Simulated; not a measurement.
# Simulated STM of Pt(110)-(3x1)-Tl surface alloy, part 2 of 3

What would an STM show on Pt(110)-(3x1)-Tl surface alloy at several biases?

Plane-wave DFT, LDA, built-in PAW (the session's first sound run).

So far, work function, upper face (eV): step 2 (relaxing the slab) 5.08.

## Step 3: Images and spectra

This step: plane-wave DFT, LDA, built-in PAW; Tersoff-Hamann images.

In the Tersoff-Hamann model the current follows the density of the states between the Fermi level and the bias, at the tip's place. That density is a faint tail, so the mesh is dense, empty bands are added and converged tightly, and narrow windows give the spectrum.

Contents of input.yaml:

```yaml
crystal:
  lattice:
    - [3.92, 0.0, 0.0]
    - [0.0, 8.3155757468, 0.0]
    - [0.0, 0.0, 22.9877171645]
  atoms:
    - { symbol: Pt, position: [0.0, 1.7e-09, 0.3697626841] }
    - { symbol: Pt, position: [0.0, 0.3333333317, 0.3697626841] }
    - { symbol: Pt, position: [0.0, 0.6666666667, 0.3697626841] }
    - { symbol: Pt, position: [0.5, 0.1666666667, 0.4300526764] }
    - { symbol: Pt, position: [0.5, 0.5000000017, 0.4300526764] }
    - { symbol: Pt, position: [0.5, 0.8333333317, 0.4300526764] }
    - { symbol: Pt, position: [0.0, 0.0007538682, 0.4861432223] }
    - { symbol: Pt, position: [0.0, 0.3325794651, 0.4861432223] }
    - { symbol: Pt, position: [0.0, 0.6666666667, 0.4915772517] }
    - { symbol: Pt, position: [0.5, 0.1666666667, 0.5525651223] }
    - { symbol: Pt, position: [0.5, 0.503180632, 0.5515804801] }
    - { symbol: Pt, position: [0.5, 0.8301527013, 0.5515804801] }
    - { symbol: Pt, position: [0.0, -0.0020107682, 0.6008016664] }
    - { symbol: Pt, position: [0.0, 0.3353441015, 0.6008016664] }
    - { symbol: Tl, position: [0.0, 0.6666666667, 0.6263466873] }
kpoints:
  mp_grid: { grid: [16, 8, 1] }
hamiltonian:
  xc: lda
scf:
  occupations: { method: fermi_dirac, width: 0.05 }
  convergence: { dr2_threshold: 1.0e-09 }
  n_extra_bands: 30
efield:
  axis: 3
  dipole_correction: true
  ramp_position: 0.97
  ramp_width: 0.06
output:
  band_densities:
    - { e_range: [-0.2, 0] }
    - { e_range: [-0.7, 0] }
    - { e_range: [-1.5, 0] }
    - { e_range: [0, 0.2] }
    - { e_range: [0, 0.7] }
    - { e_range: [0, 1.5] }
    - { e_range: [-2.0, -1.8] }
    - { e_range: [-1.8, -1.6] }
    - { e_range: [-1.6, -1.4] }
    - { e_range: [-1.4, -1.2] }
    - { e_range: [-1.2, -1.0] }
    - { e_range: [-1.0, -0.8] }
    - { e_range: [-0.8, -0.6] }
    - { e_range: [-0.6, -0.4] }
    - { e_range: [-0.4, -0.2] }
    - { e_range: [0.2, 0.4] }
    - { e_range: [0.4, 0.6] }
    - { e_range: [0.6, 0.8] }
    - { e_range: [0.8, 1.0] }
    - { e_range: [1.0, 1.2] }
    - { e_range: [1.2, 1.4] }
    - { e_range: [1.4, 1.6] }
    - { e_range: [1.6, 1.8] }
    - { e_range: [1.8, 2.0] }
  band_residual_tolerance: 0.0001
  dos: { projected: true, e_range: [-5, 4] }
  write_potential: true
  write_density: true
  volumetric_format: npy
```

Launch:

```console
$ dft run input.yaml --threads 4 --pin off --max-ram 6144MiB --backend cpu --events-out ev --progress --plain --runs-dir out
```

Numbers of over 12 decimals in the logs are rounded to 6 here.

The program printed:

```text
[...]
Crystal: 15 atoms, lattice volume = 749.332 Å³
Basis set: ecut = 420 eV, 14683 PW (Γ)
Bands: 163, of which v1, the nominal top of the filled ones, is band 133 counted from 1 (132 counted from 0)
Symmetry: 4 space group operations
[...]
k-points: 45 of 128
[...]
SCF iter   1: F=—  HF=-182568.047294 eV  |F-HF|=—  |Δ(HF+E_count)|=         —  Δρ=9.66e-3  dr2=5.34e0  ethr=1.77e-3  p=0.064 e·Å  D=1.55e-2 V/Å  ΔV_dip=-0.36 eV  dr2_dipole=1.23e0  V_vac-E_F(+/−)=4.89/5.25 eV  ⟨swp⟩=7.9  Hψ=31146  notcnv=0  defer=427
[...]
SCF iter  15: F=-182567.870823 eV  HF=-182567.870823 eV  |F-HF|=5.82e-11  |Δ(HF+E_count)|=   1.57e-9  Δρ=2.01e-7  dr2=6.71e-10  ethr=1.00e-12  p=0.105 e·Å  D=2.54e-2 V/Å  ΔV_dip=-0.58 eV  dr2_dipole=1.08e-11  V_vac-E_F(+/−)=5.09/5.68 eV  ⟨swp⟩=20.6  Hψ=28174  notcnv=0
SCF 1 converged in 15 iterations: F = -182567.870823 eV  dr2 = 6.71e-10
[...]
WARN: The input density's exchange-correlation potential varies sharply where the density is thin. Do not read a vacuum level from v_tot or v_xc, or from such a field of the output density. On a cell that repeats whose density bears no net charge and no dipole along the vacuum's axis use v_es (v_loc + v_h of the components); under efield.dipole_correction with no amplitude use v_es + v_field, which holds any external [...]
SCF converged after 15 iterations
Free energy (F): -182567.870823 eV
[...]
Internal energy: -182567.672728 eV  (E = F + TS)
E sigma→0 (E₀):  -182567.771776 eV
Entropy (-TS):   -0.198095 eV (-13.206 meV/atom)
Fermi energy:    3.132297 eV
Dipole field:    D = 0.025416 V/Å  (p = 0.105248 e·Å, saw-weighted, corrected)
Work function:   Φ+ = 5.0925 eV   Φ− = 5.6767 eV
[...]
--- Band table (eV; the first three rows and the last of 45) ---
  k-point 0: bands = [... 129 lower, 2.8376, 2.8897, 2.9572, 3.1252, 3.2994, 3.3819, 3.4036, 3.6041, ... 26 higher]
  k-point 1: bands = [... 129 lower, 2.8885, 2.9909, 3.1570, 3.2461, 3.2611, 3.3437, 3.4044, 3.6286, ... 26 higher]
  k-point 2: bands = [... 129 lower, 2.9722, 3.0550, 3.1578, 3.2662, 3.2993, 3.4544, 3.5462, 3.6365, ... 26 higher]
  k-point 44: bands = [... 129 lower, 2.9723, 3.0074, 3.2083, 3.2241, 3.2778, 3.3949, 3.5220, 3.9358, ... 26 higher]
--- Band densities, each state counted as filled ---
  window                                       electrons  max residual (eV)  cut levels
  e_range: [-0.2, 0]                            5.062500             4.0e-6           0
  e_range: [-0.7, 0]                           18.875000             4.0e-6           0
  e_range: [-1.5, 0]                           36.390625             4.0e-6           0
  e_range: [0, 0.2]                             4.828125             1.9e-5           0
  e_range: [0, 0.7]                             9.828125             4.6e-5           0
  e_range: [0, 1.5]                            13.984375             4.6e-5           0
  e_range: [-2, -1.8]                           4.062500             2.1e-6           0
  e_range: [-1.8, -1.6]                         4.250000             2.1e-6           0
  e_range: [-1.6, -1.4]                         4.734375             2.1e-6           0
  e_range: [-1.4, -1.2]                         4.484375             2.1e-6           0
  e_range: [-1.2, -1]                           4.546875             2.1e-6           0
  e_range: [-1, -0.8]                           3.875000             2.0e-6           0
  e_range: [-0.8, -0.6]                         5.468750             1.9e-6           0
  e_range: [-0.6, -0.4]                         5.250000             1.9e-6           0
  e_range: [-0.4, -0.2]                         5.437500             2.1e-6           0
  e_range: [0.2, 0.4]                           2.796875             1.6e-5           0
  e_range: [0.4, 0.6]                           1.703125             4.6e-5           0
  e_range: [0.6, 0.8]                           1.062500             4.4e-5           0
  e_range: [0.8, 1]                             1.234375             2.7e-5           0
  e_range: [1, 1.2]                             0.765625             9.7e-6           0
  e_range: [1.2, 1.4]                           1.015625             1.6e-5           0
  e_range: [1.4, 1.6]                           1.156250             2.7e-5           0
  e_range: [1.6, 1.8]                           1.187500             3.0e-5           0
  e_range: [1.8, 2]                             0.968750             2.1e-5           0
```

Wall time 3 min (4 threads of AMD EPYC 7R13 (Zen 3), shared host); peak memory 4.8 GiB; 12 min of CPU time.

In the SCF lines HF is the Harris–Foulkes energy and dr2 the Hartree energy of the density residual, in eV; the loop may stop once dr2 is under the threshold and the program's other checks hold. Hψ counts applications of the Hamiltonian.

This step gave:

- energy at zero smearing: -182567.7718 eV
- work function, upper face: 5.092 eV
- work function, lower face: 5.677 eV
- dipole along the normal: 0.1052 e·Å
- decay constant at -0.2 V: 1.236 Å⁻¹
- decay constant at -0.7 V: 1.247 Å⁻¹
- decay constant at -1.5 V: 1.274 Å⁻¹
- decay constant at +0.2 V: 1.226 Å⁻¹
- decay constant at +0.7 V: 1.223 Å⁻¹
- decay constant at +1.5 V: 1.106 Å⁻¹
- step between the vacuum levels: -0.5842 eV

Tip height over the top atom over a1 and a2. Constant current at the density 2.614e-04 e/Å^3, sample bias +0.7 V.

Ten even steps from '_' (2.14 Å) to '@' (2.76 Å), each cell a mean:
```
##########****++++====----::::----====++++****########
######******++++==----::::::::::::----==++++******####
********++++====--::::....____....::::--====++++******
##********++====--::..____________..::--====++********
%%%%######**++====--::..________..::--====++**######%%
@@@@@@%%%%##****++==::....____....::==++****##%%%%@@@@
@@@@@@@@%%%%##**++==--::..____..::--==++**##%%%%@@@@@@
@@@@@@@@%%%%##**++==--::..____..::--==++**##%%%%@@@@@@
@@@@%%%%%%##**++++--::..________..::--++++**##%%%%%%@@
%%######****++====--::..________..::--====++****######
**********++====--::..____________..::--====++********
********++++====--::::............::::--====++++******
######******++++==----::::::::::::----==++++******####
##########****++++====------------====++++****########
%%%%%%######****++++====--------====++++****######%%%%
%%%%########****++++====--------====++++****########%%
##########****++++====------------====++++****########
########****++++====----------------====++++****######
########****++++====----------------====++++****######
##########****++++====------------====++++****########
%%%%########****++++====--------====++++****########%%
%%%%%%######****++++====--------====++++****######%%%%
```
Columns: a1 from 0 to 0.963; rows upwards: a2 from 0 to 0.967.

Tip height over the top atom over a1 and a2. Constant current at the density 2.973e-06 e/Å^3, sample bias -0.2 V.

Ten even steps from '_' (3.42 Å) to '@' (4.31 Å), each cell a mean:
```
**********++++++======------------======++++++********
######********++++++================++++++********####
##############******++++++++++++++++******############
%%%%%%%%%%%%########****************########%%%%%%%%%%
@@@@@@@@%%%%%%%%##########****##########%%%%%%%%@@@@@@
@@@@@@@@@@@@%%%%%%%%################%%%%%%%%@@@@@@@@@@
@@@@@@@@@@@@@@%%%%%%%%############%%%%%%%%@@@@@@@@@@@@
@@@@@@@@@@@@@@%%%%%%%%############%%%%%%%%@@@@@@@@@@@@
@@@@@@@@@@@@%%%%%%%%################%%%%%%%%@@@@@@@@@@
@@@@@@@@%%%%%%%%##########****##########%%%%%%%%@@@@@@
%%%%%%%%%%%%########****************########%%%%%%%%%%
############********++++++++++++++++********##########
######********++++++================++++++********####
**********++++++======------------======++++++********
++++++++++======------::::::::::::------======++++++++
++++++======------::::............::::------======++++
==========----::::......________......::::----========
======--------::::....____________....::::--------====
======--------::::....____________....::::--------====
==========----::::::....________....::::::----========
++++++========----::::............::::----========++++
++++++++++++====------::::::::::::------====++++++++++
```
Columns: a1 from 0 to 0.963; rows upwards: a2 from 0 to 0.967.

Tip height over the top atom over a1 and a2. Constant current at the density 3.370e-04 e/Å^3, sample bias -0.7 V.

Ten even steps from '0' (1.76 Å) to '9' (2.97 Å), each cell a mean:
```
665555544332222223344555556
666665554433222233445556666
777666655443322334455666677
888777666554433445566677788
888888776655544555667788888
999998887766555566778889999
999999888776666667788899999
999999888776666667788899999
999998887766555566778889999
888888776655544555667788888
887777666544433444566677778
776666555443322334455566667
666655544433222233444555666
555555444332222223344455555
555554443322211222334445555
544444433221111112233444444
444433322211000011222333444
333333222110000001122233333
333333222110000001122233333
444433332211000011223333444
554444433221111112233444445
555554443322211222334445555
```
Columns: a1 from 0 to 0.963; rows upwards: a2 from 0 to 0.967.

Tip height over the top atom over a1 and a2. Constant current at the density 5.030e-04 e/Å^3, sample bias -1.5 V.

Ten even steps from '_' (1.89 Å) to '@' (2.95 Å), each cell a mean:
```
++++++++++++====------::::::::::::------====++++++++++
******++++++++====----::::::::::::----====++++++++****
************++++====----::::::::----====++++**********
############****++++==------------==++++****##########
%%%%%%%%%%######**++++====----====++++**######%%%%%%%%
@@@@@@@@@@%%%%####****++++====++++****####%%%%@@@@@@@@
@@@@@@@@@@@@%%%%####**++++++++++++**####%%%%@@@@@@@@@@
@@@@@@@@@@@@%%%%####**++++++++++++**####%%%%@@@@@@@@@@
@@@@@@@@%%%%%%####****++========++****####%%%%%%@@@@@@
%%%%%%%%%%######**++++====----====++++**######%%%%%%%%
##########******++====------------====++******########
**********++++++====----::::::::----====++++++********
******++++++++====----::::::::::::----====++++++++****
++++++++++++====------::::::::::::------====++++++++++
++++++++========----::::........::::----========++++++
++++========------::::............::::------========++
========------::::::....________....::::::------======
====--------::::::....____________....::::::--------==
====--------::::::....____________....::::::--------==
==========------::::....________....::::------========
++++========------::::............::::------========++
++++++++========----::::........::::----========++++++
```
Columns: a1 from 0 to 0.963; rows upwards: a2 from 0 to 0.967.

Density over a1 and a2. Constant height 4 Å over the top atom, sample bias -0.2 V.

Values in units of 1e-6 e/Å³, 12 rows by 16 columns, each cell a mean:
```
3.2 3.1 2.9 2.7 2.4 2.1 1.9 1.8 1.7 1.8 2.0 2.2 2.5 2.8 3.0 3.2
4.3 4.2 4.0 3.6 3.3 2.9 2.7 2.5 2.5 2.6 2.8 3.1 3.4 3.8 4.1 4.2
5.7 5.6 5.3 4.8 4.4 3.9 3.6 3.4 3.3 3.4 3.7 4.1 4.6 5.0 5.4 5.6
6.6 6.4 6.1 5.6 5.1 4.6 4.1 3.9 3.8 4.0 4.3 4.7 5.3 5.8 6.2 6.5
6.3 6.2 5.9 5.4 4.9 4.4 4.0 3.7 3.7 3.8 4.1 4.6 5.1 5.6 6.0 6.3
5.2 5.0 4.8 4.4 4.0 3.6 3.2 3.0 3.0 3.1 3.4 3.7 4.1 4.6 4.9 5.1
3.8 3.7 3.5 3.2 2.9 2.6 2.3 2.2 2.1 2.2 2.4 2.7 3.0 3.3 3.6 3.8
2.8 2.8 2.6 2.4 2.1 1.9 1.7 1.5 1.5 1.6 1.7 2.0 2.2 2.5 2.7 2.8
2.1 2.1 1.9 1.7 1.5 1.3 1.1 1.0 1.0 1.1 1.2 1.4 1.6 1.8 2.0 2.1
1.8 1.7 1.6 1.4 1.2 1.1 0.9 0.8 0.8 0.9 1.0 1.1 1.3 1.5 1.7 1.8
1.9 1.8 1.7 1.5 1.3 1.1 1.0 0.9 0.9 0.9 1.0 1.2 1.4 1.6 1.8 1.9
2.4 2.3 2.2 1.9 1.7 1.5 1.3 1.2 1.2 1.2 1.4 1.6 1.8 2.0 2.2 2.3
```
Columns: a1 from 0 to 0.963; rows upwards: a2 from 0 to 0.967.

The local density of states 4 A over the top atom by energy, zero at the Fermi level; values in e/(Å³ eV):

```
energy (eV)  mean over the cell  over Tl (atom 15)  over Pt (atom 13)
      -1.90              2.1e-6             5.5e-6             1.3e-6
      -1.70              3.5e-6             7.2e-6             3.0e-6
      -1.50              6.0e-6             1.2e-5             4.8e-6
      -1.30              4.6e-6             9.2e-6             4.0e-6
      -1.10              2.9e-6             5.5e-6             3.6e-6
      -0.90              2.5e-6             7.0e-6             2.2e-6
      -0.70              6.2e-6             1.7e-5             4.5e-6
      -0.50              7.2e-6             1.9e-5             5.0e-6
      -0.30              1.7e-5             4.4e-5             1.0e-5
      -0.10              1.5e-5             3.4e-5             1.3e-5
       0.10              9.7e-6             1.2e-5             1.2e-5
       0.30              1.3e-5             8.5e-6             1.8e-5
       0.50              9.7e-6             1.7e-5             1.1e-5
       0.70              6.9e-6             1.6e-5             5.7e-6
       0.90              1.2e-5             3.9e-5             6.5e-6
       1.10              1.2e-5             3.2e-5             7.3e-6
       1.30              3.7e-5             1.1e-4             1.5e-5
       1.50              6.7e-5             1.6e-4             3.7e-5
       1.70              5.0e-5             1.1e-4             3.6e-5
       1.90              5.3e-5             9.3e-5             4.6e-5
```

States from 0 to 0.7 eV. Table of planar mean of the window's density by height over the top atom:

```
height over the top atom (Å)  planar mean of the window's density (e/Å³)
                        1.50                                     0.00240
                        1.75                                     0.00142
                        2.00                                      8.2e-4
                        2.25                                      4.7e-4
                        2.50                                      2.6e-4
                        2.75                                      1.5e-4
                        3.00                                      8.0e-5
                        3.25                                      4.4e-5
                        3.50                                      2.4e-5
                        3.75                                      1.3e-5
                        4.00                                      7.0e-6
                        4.25                                      3.8e-6
                        4.50                                      2.1e-6
                        4.75                                      1.1e-6
                        5.00                                      6.0e-7
                        5.25                                      3.3e-7
                        5.50                                      1.8e-7
                        5.75                                      9.5e-8
                        6.00                                      5.2e-8
                        6.25                                      2.8e-8
                        6.50                                      1.5e-8
                        6.75                                      8.4e-9
                        7.00                                      4.7e-9
```

Projected DOS per atom over height of the atomic layer and energy from the Fermi level. Layers: Pt3 Pt3 Pt3 Pt3 Pt2 Tl from below.

Values in states/eV, 22 rows by 6 columns, each cell a mean:
```
0.17 0.20 0.19 0.20 0.18 0.81
0.15 0.16 0.17 0.17 0.15 0.49
0.23 0.22 0.22 0.23 0.22 0.67
0.28 0.27 0.23 0.28 0.24 0.63
0.23 0.23 0.19 0.19 0.20 0.62
0.31 0.29 0.25 0.28 0.27 0.78
0.31 0.29 0.25 0.25 0.30 0.65
0.32 0.28 0.30 0.27 0.34 0.50
0.53 0.46 0.56 0.56 0.68 0.39
1.90 1.72 1.66 1.14 1.33 0.33
2.65 1.70 1.58 1.54 1.94 0.49
2.11 1.51 0.95 1.66 2.06 0.41
2.10 1.32 1.23 1.62 1.71 0.29
2.16 1.30 1.44 1.40 1.76 0.44
2.08 0.99 1.21 1.30 1.90 0.65
1.88 1.00 1.21 1.14 1.78 0.59
1.68 1.25 1.32 1.37 1.63 0.55
1.91 1.84 1.53 1.75 1.46 0.36
1.77 1.58 1.62 1.67 1.52 0.31
1.19 1.64 1.19 1.56 1.71 0.22
1.29 1.99 1.46 1.75 2.01 0.27
0.48 1.17 0.87 1.18 0.88 0.15
```
Columns: height of the atomic layer (Å) from 8.5 to 14.4 (not evenly spaced); rows upwards: energy from the Fermi level (eV) from -4.97 to 3.92.

[end of part 2 of 3]

[Logs are printed without paths, hosts, clocks, repeated set-up lines and the standing remarks that a program may print on its own settings, such as how far it seeks lower states.]

[Hosts, paths, dates, database ids (printed as entryN), source tags and the programs' standing remarks are cut or masked in the printed files.]
